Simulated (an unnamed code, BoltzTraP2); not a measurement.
# Carriers in LiCuI2 (invented, started as alpha-NaFeO2), part 3 of 5

Wanted: the gap, valleys, effective masses and constant-relaxation-time transport of LiCuI2 (invented, started as alpha-NaFeO2).

unnamed code; DFT PBE, scalar-relativistic, plane waves, PAW.

So far, gap on the ground-state mesh (eV): step 2 (a first look on a coarse mesh) 1.34; step 3 (relaxing cell and atoms, k-mesh 9×9×9, smearing width 0.02 eV) 1.50. The relaxed cell has a = 4.163, c = 20.335 Å (conventional setting).

### Step 4. Tight relaxation

The runs that follow take small differences, which need a base closer to rest than an ordinary relaxation gives.

Contents of input.yaml:

```yaml
crystal:
  lattice:
    - [2.0813504299, 1.201668231, 6.778301804]
    - [-2.0813504299, 1.201668231, 6.778301804]
    - [0.0, -2.403336462, 6.778301804]
  atoms:
    - { symbol: Li, position: [1.0, 0.0, 0.0] }
    - { symbol: Cu, position: [0.5, 0.5, 0.5] }
    - { symbol: I, position: [0.2456492358, 0.2456492358, 0.2456492358] }
    - { symbol: I, position: [0.7543507642, 0.7543507642, 0.7543507642] }
kpoints:
  mp_grid: { grid: [9, 9, 9] }
hamiltonian:
  xc: pbe
scf:
  occupations: { method: fixed }
output:
  forces: true
  stress: true
  eigenvalues: true
  write_density: true
  write_potential: true
  elf: true
  volumetric_format: npy
relax:
  adjacent_minimum: "off"
  f_tol: 0.001
  max_steps: 60
  cell: { stress_tol: 0.01 }
```

Started as:

```bash
dft run input.yaml --threads 2 --pin off --max-ram 5120MiB --backend cpu --events-out ev --progress --plain --runs-dir out
```

Numbers of over 12 decimals in the logs are rounded to 6 here.

Log:

```text
[...]
Crystal: 4 atoms, lattice volume = 101.719 Å³
Basis set: ecut = 420 eV, 1955 PW (Γ), FFT grids on a1−a2, a2, −a2+a3, exchange–correlation on 60×100×60 points (8 copies of the dense FFT grid, shifted against one another)
Bands: 34, of which v1, the nominal top of the filled ones, is band 28 counted from 1 (27 counted from 0)
Symmetry: 12 space group operations
[...]
k-points: 85 of 729
[...]
SCF iter   1: F=—  HF=-21857.797696 eV  |F-HF|=—  |Δ(HF+E_count)|=         —  Δρ=1.29e-3  dr2=3.31e-3  ethr=1.77e-3  ⟨swp⟩=5.1  Hψ=10291  notcnv=0  defer=327
[...]
SCF iter   7: F=-21857.796845 eV  HF=-21857.796845 eV  |F-HF|=9.16e-9  |Δ(HF+E_count)|=   9.69e-8  Δρ=8.68e-6  dr2=5.92e-8  ethr=1.79e-10  ⟨swp⟩=17.5  Hψ=25684  notcnv=0
SCF 1 converged in 7 iterations: F = -21857.796845 eV  dr2 = 5.92e-8
[...]
relax step   1: F+E_penalty+E_count = -21857.79684483 eV  Δ(F+E_penalty+E_count) = +0.000e0 eV  max|allowed force component| = 1.677e-3 eV/Å  Δτ_max = 0.0000 Å  P = +0.014 GPa  Ω = 101.719 Å³  (7 SCF iters, dr2 threshold 1.00e-7 eV, accepted)
Crystal: 4 atoms, lattice volume = 101.761 Å³
[...]
SCF iter   6: F=-21857.796838 eV  HF=-21857.796838 eV  |F-HF|=5.82e-11  |Δ(HF+E_count)|=  4.47e-10  Δρ=3.41e-7  dr2=1.06e-10  ethr=1.02e-12  ⟨swp⟩=11.0  Hψ=18519  notcnv=0
SCF 2 converged in 6 iterations: F = -21857.796838 eV  dr2 = 1.06e-10
relax step   2: F+E_penalty+E_count = -21857.79683810 eV  Δ(F+E_penalty+E_count) = +6.725e-6 eV  max|allowed force component| = 1.423e-3 eV/Å  Δτ_max = 0.0005 Å  P = -0.002 GPa  Ω = 101.761 Å³  energy of the carried Pulay correction = -8.403e-6 eV  (6 SCF iters, dr2 threshold 5.73e-10 eV, accepted)
Crystal: 4 atoms, lattice volume = 101.773 Å³
[...]
SCF iter   7: F=-21857.796836 eV  HF=-21857.796836 eV  |F-HF|=1.09e-11  |Δ(HF+E_count)|=  3.64e-12  Δρ=5.58e-8  dr2=3.74e-12  ethr=1.00e-12  ⟨swp⟩=10.4  Hψ=17887  notcnv=0
SCF 3 converged in 7 iterations: F = -21857.796836 eV  dr2 = 3.74e-12
relax step   3: F+E_penalty+E_count = -21857.79683575 eV  Δ(F+E_penalty+E_count) = +2.351e-6 eV  max|allowed force component| = 7.375e-4 eV/Å  Δτ_max = 0.0005 Å  P = -0.003 GPa  Ω = 101.773 Å³  energy of the carried Pulay correction = -1.091e-5 eV  (7 SCF iters, dr2 threshold 1.27e-10 eV, accepted)
[...]
SCF iter   8: F=-21857.796846 eV  HF=-21857.796846 eV  |F-HF|=0.00e0  |Δ(HF+E_count)|=    0.00e0  Δρ=2.03e-8  dr2=5.34e-13  ethr=1.00e-12  ⟨swp⟩=13.3  Hψ=17793  notcnv=0
SCF 4 converged in 8 iterations: F = -21857.796846 eV  dr2 = 5.34e-13
relax step   4: F+E_penalty+E_count = -21857.79684609 eV  Δ(F+E_penalty+E_count) = -1.034e-5 eV  max|allowed force component| = 7.362e-4 eV/Å  Δτ_max = 0.0000 Å  P = -0.003 GPa  Ω = 101.773 Å³  stress off target by 2.92e-3 GPa  SCF on the basis re-selected at this cell (its energy is not comparable with the rows above)  (8 SCF iters)
basis re-selected at this cell: Δ(F+E_penalty+E_count) = -1.034e-5 eV, ΔP = -0.000 GPa vs the last step (what re-selecting the basis moved, of the pressure what is left beyond the Pulay correction that the steps carried, after the strain that the cell walked since its last selection, with what the two solves' SCF thresholds leave and, on support functions, any second-order correction that the steps lacked; it is no m [...]
SCF converged after 8 iterations
Free energy (F): -21857.796846 eV
[...]
Internal energy: -21857.796846 eV  (E = F + TS)
E sigma→0 (E₀):  -21857.796846 eV
Fermi energy:    7.487155 eV
[...]
--- Forces (eV/Å), atoms counted from 1 ---
  atom   1  Li     0.00000000     0.00000000     0.00000000
  atom   2  Cu     0.00000000     0.00000000     0.00000000
  atom   3  I     -0.00000000    -0.00000000     0.00073615
  atom   4  I      0.00000000     0.00000000    -0.00073615
  max |Σ_I F_I| component: 1.08e-19 eV/Å
--- Stress (GPa, compression-positive) ---
       -0.002924       0.000000       0.000000
        0.000000      -0.002924      -0.000000
        0.000000      -0.000000      -0.002594
  P = ⅓ Tr σ = -0.0028 GPa (-0.028 kbar)
--- Band table (eV; the first three rows and the last of 85) ---
  k-point 0: bands = [... 24 lower, 6.3674, 6.4623, 7.4379, 7.4379, 9.5095, 10.7771, 12.4084, 12.4084, ... 2 higher]
  k-point 1: bands = [... 24 lower, 6.5171, 6.5475, 7.2123, 7.3626, 10.0241, 11.2680, 12.2221, 12.7126, ... 2 higher]
  k-point 2: bands = [... 24 lower, 6.5846, 6.5919, 7.1094, 7.2399, 10.4315, 11.6393, 12.9166, 13.3556, ... 2 higher]
  k-point 84: bands = [... 24 lower, 6.4819, 6.6294, 7.2381, 7.4736, 10.9405, 11.7574, 12.5306, 13.1591, ... 2 higher]
--- Relaxed structure (3 steps of the walk, 3 accepted, 1 SCFs on fresh bases) ---
[...]
cell:  # Å, volume = 101.7733 Å³
    - [2.081683, 1.201860, 6.779758]
    - [-2.081683, 1.201860, 6.779758]
    - [0, -2.403720, 6.779758]
  atoms:
    - { symbol: Li, position: [1.0, 0.0, -5.551115123125783e-17] }
    - { symbol: Cu, position: [0.500000, 0.500000, 0.500000] }
    - { symbol: I, position: [0.245648, 0.245648, 0.245648] }
    - { symbol: I, position: [0.754352, 0.754352, 0.754352] }
```

It took 23 s on 2 threads of Intel Xeon Platinum 8488C (Sapphire Rapids), shared host; peak memory 0.62 GiB; 46 s of CPU time.

Little changed from the start: no atom moved by 0.005 Å and no cell edge by 0.1 %.

Numbers from this step:

| Item | Value |
| --- | --- |
| pressure | -0.002814 GPa |
| volume per atom | 25.44 Å³ |

ELF in the ac plane of the conventional cell at fractional y = 0.000, with atoms of Li and Cu and I within 0.2 Å of it. It is the smooth field of the valence electrons, not physical close to the nuclei.

Values in units of 1e-1, 24 rows by 14 columns, each cell a mean:
```
5.2 3.4 1.1 1.4 2.6 3.3 3.5 3.6 3.4 3.0 2.0 0.8 1.8 4.6
0.4 0.7 2.0 4.1 5.9 6.8 7.0 7.0 7.0 6.6 5.2 3.0 1.1 0.4
0.2 0.5 1.3 3.0 4.7 5.8 6.1 6.2 6.0 5.4 4.0 2.1 0.8 0.3
1.5 1.3 1.1 1.1 1.5 1.8 1.9 2.0 1.9 1.6 1.3 1.1 1.2 1.4
6.2 6.2 5.8 4.7 3.0 1.6 1.1 1.1 1.3 2.2 3.8 5.3 6.0 6.2
3.5 3.7 5.5 6.6 6.5 4.2 1.5 1.0 2.6 5.5 6.7 6.2 4.6 3.3
4.5 5.1 6.3 7.1 6.8 4.4 1.5 0.8 2.6 5.8 7.2 6.8 5.8 4.7
6.0 5.8 5.3 4.2 2.8 1.4 0.7 0.5 0.9 2.0 3.5 4.8 5.6 5.9
0.7 0.6 0.7 1.2 2.3 3.7 4.6 4.8 4.2 3.1 1.8 0.9 0.6 0.6
0.4 0.6 1.4 3.4 5.7 7.1 7.5 7.5 7.3 6.5 4.7 2.4 1.0 0.5
1.2 1.2 1.4 2.5 4.5 6.1 6.6 6.7 6.4 5.4 3.6 2.0 1.3 1.2
5.6 3.7 2.0 1.4 1.4 1.9 2.3 2.3 2.2 1.7 1.4 1.6 2.6 4.8
4.2 3.0 1.8 1.4 1.9 2.7 3.2 3.4 3.0 2.2 1.5 1.4 2.2 3.6
1.0 1.1 1.6 3.0 5.1 6.5 6.9 7.0 6.9 6.0 4.1 2.1 1.2 1.0
0.3 0.5 1.3 3.1 5.3 6.8 7.5 7.6 7.3 6.4 4.4 2.1 0.8 0.4
1.3 1.2 1.0 1.1 1.7 2.6 3.3 3.5 3.0 2.2 1.3 1.0 1.1 1.3
6.6 6.6 6.3 5.5 3.9 1.9 0.7 0.5 1.1 2.8 4.7 5.9 6.4 6.6
4.0 4.4 5.9 6.9 7.0 4.7 1.6 0.9 2.8 6.0 7.1 6.5 5.2 3.9
3.9 4.3 5.8 6.6 6.1 3.7 1.5 1.0 2.3 5.0 6.6 6.4 5.1 3.9
5.8 5.6 4.9 3.7 2.2 1.4 1.1 1.1 1.2 1.6 2.8 4.3 5.3 5.7
0.7 0.7 0.8 1.2 1.9 2.4 2.6 2.7 2.6 2.2 1.6 1.0 0.7 0.7
0.3 0.5 1.5 3.4 5.4 6.4 6.6 6.7 6.5 6.0 4.5 2.5 1.0 0.3
0.3 0.5 1.6 3.8 5.7 6.6 6.9 6.9 6.7 6.2 4.9 2.8 1.1 0.4
7.1 5.1 1.3 0.8 1.7 2.3 2.5 2.5 2.4 2.1 1.3 0.7 2.9 6.4
```
Columns run along a (4.2 Å), rows up along c (20.3 Å), edges of the conventional cell, whose origin can differ from the input's. Atoms in or near the plane, at fractional coordinates: Li at (0.00, 0.00), Cu at (0.00, 0.50), I at (0.00, 0.25), I at (0.00, 0.75).

Electrostatic potential energy in the ac plane of the conventional cell at fractional y = 0.000, with atoms of Li and Cu and I within 0.2 Å of it. With pseudopotentials it is smooth inside the atoms' cores, unlike the true potential.

Ten even steps from '_' (-16 eV) to '@' (12 eV), each cell a mean:
```
::--**%%@@@@@@@@@@@@%%##++::
@@@@@@@@@@%%%%##%%%%@@@@@@@@
@@@@@@@@@@%%####%%%%@@@@@@@@
@@@@@@@@@@@@%%%%%%@@@@@@@@@@
==++##%%@@@@@@@@@@@@%%##**++
%%**::--##@@@@@@@@%%**::--%%
++--::++%%@@@@@@@@@@##==::==
%%%%@@@@@@@@@@@@@@@@@@@@%%%%
@@@@@@@@@@@@%%%%%%@@@@@@@@@@
@@@@@@@@@@%%####%%%%@@@@@@@@
##%%%%@@@@%%%%##%%%%@@@@%%##
____::**%%@@@@@@@@@@%%==____
__..--##@@@@@@@@@@@@%%++::__
%%@@@@@@@@%%######%%@@@@@@@@
@@@@@@@@@@%%%%%%%%%%@@@@@@@@
@@@@@@@@@@@@%%%%@@@@@@@@@@@@
**##%%@@@@@@@@@@@@@@@@%%##**
**++::==%%@@@@@@@@%%**::--**
**++::==%%@@@@@@@@%%**::--**
**##%%@@@@@@%%%%@@@@@@%%##**
@@@@@@@@@@@@%%%%%%@@@@@@@@@@
@@@@@@@@@@%%######%%@@@@@@@@
%%%%@@@@@@%%%%%%%%%%@@@@%%%%
..::++%%@@@@@@@@@@@@%%##--..
```
Columns run along a (4.2 Å; values clipped at the 3rd and 97th percentile), rows up along c (20.3 Å), edges of the conventional cell, whose origin can differ from the input's. Atoms in or near the plane, at fractional coordinates: Li at (0.00, 0.00), Cu at (0.00, 0.50), I at (0.00, 0.25), I at (0.00, 0.75).

Valence density in the ac plane of the conventional cell at fractional y = 0.000, with atoms of Li and Cu and I within 0.2 Å of it. It is the smooth field of the valence electrons, not physical close to the nuclei.

Ten steps, logarithmic in the rise over the least value, from '_' (0 e/Å³) to '@' (28 e/Å³), each cell a mean:
```
==::____________________..--
__________........__________
__________..........________
____________________________
::::....______________....::
%%##==::..________....--++##
**++--::..__________..::==**
....______________________..
____________________________
__________..........________
....______..........______..
@@##==..______________::**@@
%%**--..______________::++##
__________..........________
__________........__________
____________________________
......__________________....
##**==::..__________..::++##
##**==::..__________..--++##
......________________......
____________....____________
__________..........________
____________......__________
++--____________________::++
```
Columns run along a (4.2 Å), rows up along c (20.3 Å), edges of the conventional cell, whose origin can differ from the input's. Atoms in or near the plane, at fractional coordinates: Li at (0.00, 0.00), Cu at (0.00, 0.50), I at (0.00, 0.25), I at (0.00, 0.75).

### Step 5. Bands over the whole zone

Transport needs the bands over the whole zone. They are solved at fixed density on 18×18×18 points, with empty bands.

Contents of input.yaml:

```yaml
crystal:
  lattice:
    - [2.0816825383, 1.2018599739, 6.7797576088]
    - [-2.0816825383, 1.2018599739, 6.7797576088]
    - [0.0, -2.4037199478, 6.7797576088]
  atoms:
    - { symbol: Li, position: [1.0, 0.0, 0.0] }
    - { symbol: Cu, position: [0.5, 0.5, 0.5] }
    - { symbol: I, position: [0.2456480142, 0.2456480142, 0.2456480142] }
    - { symbol: I, position: [0.7543519858, 0.7543519858, 0.7543519858] }
kpoints:
  mp_grid: { grid: [9, 9, 9] }
  band_path:
    path:
      - [[0.0, 0.0, 0.0], [0.5, 0.5, 0.5], [0.81238313, 0.18761687, 0.5]]
      - [[0.5, -0.18761687, 0.18761687], [0.5, 0.0, 0.0], [0.0, 0.0, 0.0], [0.34380843, -0.34380843, 0.0]]
      - [[0.65619157, 0.0, 0.34380843], [0.5, 0.0, 0.5], [0.0, 0.0, 0.0]]
    npoints: 8
hamiltonian:
  xc: pbe
scf:
  occupations: { method: gaussian, width: 0.01 }
  n_extra_bands: 10
output:
  eigenvalues: true
  boltztrap: { nscf_kmesh: [18, 18, 18] }
checkpoint:
  read: start.run
  write: ck
  compress: false
  write_wavefunctions: false
  write_every: 100000
```

Log:

```text
Warning: checkpoint.read: basis.xc_grid differs: saved 2, current 1 (points along each axis for each point of the dense box; where the key is left out runs that use forces, runs that use the stress, dielectric runs by a finite field, finite-displacement phonons, runs of phonons.displacement_patterns under a GGA or a meta-GGA, phonons by method: dfpt, dielectric runs by the response, runs on support functions, runs on [...]
Warning: checkpoint.read: basis.fft_grid_basis: the saved state records [[1, -1, 0], [0, 1, 0], [0, -1, 1]]; without it this run's FFT boxes would lie on [[1, 0, -1], [0, 1, -1], [0, 0, 1]]; this run lays them on the saved basis, on which the saved density and orbitals are stored
[...]
Crystal: 4 atoms, lattice volume = 101.773 Å³
Basis set: ecut = 420 eV, 1955 PW (Γ), FFT grids on a1−a2, a2, −a2+a3
Bands: 38, of which v1, the nominal top of the filled ones, is band 28 counted from 1 (27 counted from 0)
Symmetry: 12 space group operations
[...]
k-points: 85 of 729
[...]
SCF iter   3: F=-21857.796845 eV  HF=-21857.796845 eV  |F-HF|=9.46e-10  |Δ(HF+E_count)|=   2.13e-9  Δρ=1.22e-6  dr2=9.18e-10  ethr=6.12e-12  ⟨swp⟩=1.0  Hψ=9110  notcnv=0
SCF 1 converged in 3 iterations: F = -21857.796845 eV  dr2 = 9.18e-10
[...]
NSCF: frozen V_eff on 59 k-points
[...]
SCF converged after 3 iterations
Free energy (F): -21857.796845 eV
[...]
Internal energy: -21857.796845 eV  (E = F + TS)
E sigma→0 (E₀):  -21857.796845 eV
Fermi energy:    8.237104 eV
[...]
--- Band table (eV; the first three rows and the last of 85) ---
  k-point 0: bands = [... 24 lower, 6.3675, 6.4623, 7.4379, 7.4379, 9.5095, 10.7771, 12.4084, 12.4084, ... 6 higher]
  k-point 1: bands = [... 24 lower, 6.5171, 6.5475, 7.2124, 7.3626, 10.0241, 11.2680, 12.2221, 12.7126, ... 6 higher]
  k-point 2: bands = [... 24 lower, 6.5847, 6.5919, 7.1094, 7.2399, 10.4315, 11.6393, 12.9166, 13.3556, ... 6 higher]
  k-point 84: bands = [... 24 lower, 6.4820, 6.6295, 7.2381, 7.4737, 10.9405, 11.7574, 12.5306, 13.1591, ... 6 higher]
```

Run time: 29 s. Hardware: 2 threads; peak memory 1.2 GiB.

Electronic bands along the path, in eV, zero at the Fermi level of the run; v1 is the highest filled band, c1 the lowest empty one:

| point | v4 | v3 | v2 | v1 | c1 | c2 | c3 | c4 |
| --- | --- | --- | --- | --- | --- | --- | --- | --- |
| Γ | -1.87 | -1.77 | -0.80 | -0.80 | 1.27 | 2.54 | 4.17 | 4.17 |
| halfway | -1.87 | -1.75 | -0.77 | -0.77 | 1.91 | 2.74 | 4.45 | 4.45 |
| T | -1.87 | -1.75 | -0.75 | -0.75 | 2.39 | 3.05 | 5.08 | 5.08 |
| halfway | -1.72 | -1.59 | -1.23 | -1.04 | 2.05 | 3.68 | 4.61 | 4.77 |
| H2 | -1.69 | -1.69 | -1.22 | -1.15 | 1.67 | 3.28 | 4.92 | 5.21 |
| jump to H0 | -1.69 | -1.69 | -1.22 | -1.15 | 1.67 | 3.28 | 4.92 | 5.21 |
| halfway | -1.72 | -1.69 | -1.24 | -1.15 | 2.09 | 4.20 | 4.24 | 4.50 |
| L | -1.75 | -1.71 | -1.19 | -1.07 | 1.39 | 3.12 | 4.95 | 5.00 |
| halfway | -1.66 | -1.64 | -1.13 | -1.02 | 2.11 | 3.54 | 4.57 | 5.28 |
| Γ | -1.87 | -1.77 | -0.80 | -0.80 | 1.27 | 2.54 | 4.17 | 4.17 |
| halfway | -1.68 | -1.62 | -1.30 | -0.82 | 2.49 | 3.75 | 4.28 | 5.02 |
| S0 | -1.69 | -1.68 | -1.22 | -1.16 | 1.72 | 3.70 | 4.15 | 5.47 |
| jump to S2 | -1.69 | -1.68 | -1.22 | -1.16 | 1.72 | 3.70 | 4.15 | 5.47 |
| halfway | -1.74 | -1.71 | -1.10 | -0.90 | 1.12 | 3.27 | 3.90 | 4.33 |
| F | -1.75 | -1.71 | -0.78 | -0.74 | 0.68 | 2.56 | 3.81 | 4.20 |
| halfway | -1.68 | -1.67 | -0.99 | -0.94 | 1.87 | 3.06 | 4.85 | 5.30 |
| Γ | -1.87 | -1.77 | -0.80 | -0.80 | 1.27 | 2.54 | 4.17 | 4.17 |

On this path the gap is direct, 1.42 eV, with the valence top at F and the conduction bottom at F.

### Step 6. Search between mesh points

An extremum need not lie on a mesh point. Small steps around each candidate give slope and curvature, and a Newton step moves towards the true extremum.

input.yaml, the sections that differ from step 5:

```yaml
kpoints:
  mp_grid: { grid: [9, 9, 9] }
output:
  eigenvalues: true
  eigenstates:
    kpoints:
      - [0.388888889, 0.388888889, 0.444444444]
      - [0.405176439, 0.372601339, 0.444444444]
      - [0.39829251, 0.39829251, 0.425637202]
      - [0.441935229, 0.441935229, 0.497490785]
      - [0.40705529, 0.384021216, 0.431145716]
      - [0.393756561, 0.370722487, 0.457743173]
      - [0.437915353, 0.414881279, 0.481953872]
      - [0.362896499, 0.339862425, 0.406935017]
      - [0.43304768, 0.43304768, 0.468655143]
      - [0.358028826, 0.358028826, 0.393636288]
      - [0.372601339, 0.405176439, 0.444444444]
      - [0.379485268, 0.379485268, 0.463251687]
      - [0.335842548, 0.335842548, 0.391398104]
      - [0.370722487, 0.393756561, 0.457743173]
      - [0.384021216, 0.40705529, 0.431145716]
      - [0.339862425, 0.362896499, 0.406935017]
      - [0.414881279, 0.437915353, 0.481953872]
      - [0.344730097, 0.344730097, 0.420233746]
      - [0.419748952, 0.419748952, 0.4952526]
# crystal, hamiltonian, scf, checkpoint: as in step 5
```

Log:

```text
[...]
Crystal: 4 atoms, lattice volume = 101.773 Å³
Basis set: ecut = 420 eV, 1955 PW (Γ), FFT grids on a1−a2, a2, −a2+a3
Bands: 38, of which v1, the nominal top of the filled ones, is band 28 counted from 1 (27 counted from 0)
Symmetry: 12 space group operations
[...]
k-points: 85 of 729
[...]
SCF iter   3: F=-21857.796845 eV  HF=-21857.796845 eV  |F-HF|=9.46e-10  |Δ(HF+E_count)|=   2.13e-9  Δρ=1.22e-6  dr2=9.18e-10  ethr=6.12e-12  ⟨swp⟩=1.0  Hψ=9110  notcnv=0
SCF 1 converged in 3 iterations: F = -21857.796845 eV  dr2 = 9.18e-10
[...]
SCF converged after 3 iterations
Free energy (F): -21857.796845 eV
[...]
Internal energy: -21857.796845 eV  (E = F + TS)
E sigma→0 (E₀):  -21857.796845 eV
Fermi energy:    8.237104 eV
[...]
--- Band table (eV; the first three rows and the last of 85) ---
  k-point 0: bands = [... 24 lower, 6.3675, 6.4623, 7.4379, 7.4379, 9.5095, 10.7771, 12.4084, 12.4084, ... 6 higher]
  k-point 1: bands = [... 24 lower, 6.5171, 6.5475, 7.2124, 7.3626, 10.0241, 11.2680, 12.2221, 12.7126, ... 6 higher]
  k-point 2: bands = [... 24 lower, 6.5847, 6.5919, 7.1094, 7.2399, 10.4315, 11.6393, 12.9166, 13.3556, ... 6 higher]
  k-point 84: bands = [... 24 lower, 6.4820, 6.6295, 7.2381, 7.4737, 10.9405, 11.7574, 12.5306, 13.1591, ... 6 higher]
```

It took 5.4 s on 2 threads; peak memory 0.56 GiB; 10 s of CPU time.

(Part 3 of 5 ends here.)

[Launcher and loader lines and one remark on files are left out of these logs.]

[Logs are printed without paths, hosts, clocks, repeated set-up lines and the standing remarks that a program may print on its own settings, such as how far it seeks lower states.]

[Hosts, paths, dates, database ids (printed as entryN), source tags and the programs' standing remarks are cut or masked in the printed files.]
